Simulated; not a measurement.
## B2Rh, from a guessed structure to a relaxed one

It takes space group P6/mmm (No. 191, hexagonal). The conventional cell has a = 3.071 Å, b = 3.071 Å, c = 3.140 Å, α = 90.00°, β = 90.00°, γ = 120.00°. Nearest to Rh lie 12 B at 2.37 Å. Nearest to B lie 3 B at 1.77 Å and 6 Rh at 2.37 Å. Farther neighbours are not listed.

```xyz
3
Lattice="3.0705 0.0000 0.0000 -1.5353 2.6591 0.0000 0.0000 0.0000 3.1396" Properties=species:S:1:pos:R:3 pbc="T T T"
Rh    0.0000    0.0000    0.0000
B     1.5353    0.8864    1.5698
B     0.0000    1.7728    1.5698
```

```
method               : DFT, PBEsol, plane-wave PAW, files of the set soft_1, scalar-relativistic, no spin, cell and ions relaxed at zero pressure; PAW set soft_1 (and 1 further level or step)
program              : unnamed code
settings of one run  : cutoff 420 eV, 10×10×9 k-mesh, Fermi-Dirac occupations, smearing width 0.05 eV, PAW set soft 1
cost                 : 2 runs, 4.2 s in all on 4 threads of Intel Xeon Platinum 8488C (Sapphire Rapids), shared host (the runs of this entry)
notes                : Bands cross the Fermi level, so it is a metal or semimetal at this level. The electron count is odd, which forces that without spin polarisation or a larger cell. The runs have no spin, and magnetism wasn’t tested.
space group, relaxed : P6/mmm
conventional cell    : a = 3.071, b = 3.071, c = 3.140 Å; α = 90.0°, β = 90.0°, γ = 120.0°
volume per atom      : 8.54 Å³ (guess 7.52)
```

B2Rh relaxes to P6/mmm with a = 3.071, b = 3.071 and c = 3.140 Å. The guessed volume was 12 % too small.

### ScOs3: relaxing a made-up structure

The structure is tetragonal, space group I4/mmm (No. 139). Conventional cell: a = 3.924 Å, b = 3.924 Å, c = 8.010 Å, α = 90.00°, β = 90.00°, γ = 90.00°. Nearest to Os lie 4 Sc at 2.77 Å and 8 Os at 2.80 Å. Nearest to Os lie 8 Os at 2.77 to 2.80 Å and 4 Sc at 2.80 Å. Sc has 12 Os at 2.77 to 2.80 Å nearest. Farther neighbours are not listed.

```
Os Sc
1.0
    -1.96196    1.96196    4.00524
     1.96196   -1.96196    4.00524
     1.96196    1.96196   -4.00524
Os Sc
3 1
Direct
  0.50000 0.50000 0.00000
  0.25000 0.75000 0.50000
  0.75000 0.25000 0.50000
  0.00000 0.00000 0.00000
```

```
method               : DFT, PBE, plane-wave PAW, files of the set soft_1, scalar-relativistic, no spin, cell and ions relaxed at zero pressure; PAW set soft_1 (and 1 further level or step)
program              : unnamed code
settings of one run  : cutoff 420 eV, 9×9×9 k-mesh, Fermi-Dirac occupations, smearing width 0.05 eV, PAW set soft 1
cost                 : 2 runs, 18 s in all on 4 threads of Intel Xeon Platinum 8488C (Sapphire Rapids), shared host (the runs of this entry)
notes                : Bands cross the Fermi level, so it is a metal or semimetal at this level. The electron count is odd, which forces that without spin polarisation or a larger cell. Spin-orbit coupling is left out, which can matter for elements this heavy. The runs have no spin, and magnetism wasn’t tested.
space group, relaxed : I4/mmm
conventional cell    : a = 3.924, b = 3.924, c = 8.010 Å; α = 90.0°, β = 90.0°, γ = 90.0°
volume per atom      : 15.42 Å³ (guess 17.23)
```

ScOs3 relaxes to I4/mmm with a = 3.924, b = 3.924 and c = 8.010 Å. The guessed volume was 12 % too large.

## ScOs3, from a guessed structure to a relaxed one

Symmetry: Pm-3m, No. 221, cubic system. The conventional cell has a = 3.950 Å, b = 3.950 Å, c = 3.950 Å, α = 90.00°, β = 90.00°, γ = 90.00°. Os has 4 Sc at 2.79 Å and 8 Os at 2.79 Å nearest. Nearest to Sc lie 12 Os at 2.79 Å. Farther neighbours are not listed.

```
Os Sc
1.0
     3.94999    0.00000    0.00000
     0.00000    3.94999    0.00000
     0.00000    0.00000    3.94999
Os Sc
3 1
Cartesian
  1.9750 1.9750 0.0000
  0.0000 1.9750 1.9750
  1.9750 0.0000 1.9750
  0.0000 0.0000 0.0000
```

```
method               : DFT, PBE, plane-wave PAW, files of the set soft_1, scalar-relativistic, no spin, cell and ions relaxed at zero pressure; PAW set soft_1 (and 1 further level or step)
program              : unnamed code
settings of one run  : cutoff 420 eV, 7×7×7 k-mesh, Fermi-Dirac occupations, smearing width 0.05 eV, PAW set soft 1
cost                 : 2 runs, 11 s in all on 4 threads of Intel Xeon Platinum 8488C (Sapphire Rapids), shared host (the runs of this entry)
notes                : Bands cross the Fermi level, so it is a metal or semimetal at this level. The electron count is odd, which forces that without spin polarisation or a larger cell. Spin-orbit coupling is left out, which can matter for elements this heavy. The runs have no spin, and magnetism wasn’t tested.
space group, relaxed : Pm-3m
conventional cell    : a = 3.950, b = 3.950, c = 3.950 Å; α = 90.0°, β = 90.0°, γ = 90.0°
volume per atom      : 15.41 Å³ (guess 17.36)
```

ScOs3 relaxes to Pm-3m with a = 3.950, b = 3.950 and c = 3.950 Å. The guessed volume was 13 % too large.

[Logs are printed without paths, hosts, clocks, repeated set-up lines and the standing remarks that a program may print on its own settings, such as how far it seeks lower states.]

[Hosts, paths, dates, database ids (printed as entryN), source tags and the programs' standing remarks are cut or masked in the printed files.]
